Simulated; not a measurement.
Two G0W0 runs on Ga3As2P (zincblende [001] superlattice).

The cell holds 12 atoms: 6 Ga, 4 As and 2 P. Its edges and angles: a = 3.953 Å, b = 3.953 Å, c = 16.719 Å, α = 90.0°, β = 90.0°, γ = 90.0°. It derives from GaAs. Regions: GaAs, 8 atoms (4 Ga and 4 As); GaP, 4 atoms (2 Ga and 2 P). The structure's axis is c.

```xyz
12
Lattice="3.9527 0.0000 0.0000 0.0000 3.9527 0.0000 0.0000 0.0000 16.7188" Properties=species:S:1:pos:R:3 pbc="T T T"
Ga    0.0000    0.0000    0.6610
As    1.9763    0.0000    2.0885
Ga    1.9763    1.9763    3.5141
As    0.0000    1.9763    4.9422
Ga    0.0000    0.0000    6.3703
As    1.9763    0.0000    7.7983
Ga    1.9763    1.9763    9.2264
As    0.0000    1.9763   10.6520
Ga    0.0000    0.0000   12.0795
P     1.9763    0.0000   13.4040
Ga    1.9763    1.9763   14.7296
P     0.0000    1.9763   16.0553
```

The structure was relaxed with PBEsol. The runs that relaxed it are not among those shown.

The first (start PBEsol, 4×4×2 mesh, 1089 empty bands, screening to 150 eV, PAW set soft_1 files; 1 × NVIDIA H100 80GB HBM3 (shared by 6 runs) with 2 threads of AMD EPYC 7R13 (Zen 3), shared host) gave, on its mesh: starting gap 0.82 eV, G0W0 gap 1.65 eV, RPA ε∞ (mean) 23.25, 1.8 min.

The second gave: starting gap 0.82 eV, G0W0 gap 1.61 eV, RPA ε∞ (mean) 23.18, 18 s.

**Question.** What was changed in the input? Choose among start, files, mesh, bands and cutoff, frequency model or another key.

Changed: empty bands from 1089 to 275 and screening cutoff (eV) from 150.0 to 60. The starting gap stayed, which rules out the functional and points to the GW step. Other changes could give like numbers; this is the one that was made.

Limits: not at the basis limit; no spin-orbit coupling; coarse k mesh.

[Paths, hosts, dates, memory and timing lines, banners, echoed tables and standing remarks are left out of the program output.]

[Logs are printed without paths, hosts, clocks, repeated set-up lines and the standing remarks that a program may print on its own settings, such as how far it seeks lower states.]

[Runs of the session that timed out or met a known fault of the program may be left out.]

[Cells called generated may have been cut or substituted from an entry of the Crystallography Open Database or the Materials Project.]

[Hosts, paths, dates, database ids (printed as entryN), source tags and the programs' standing remarks are cut or masked in the printed files.]
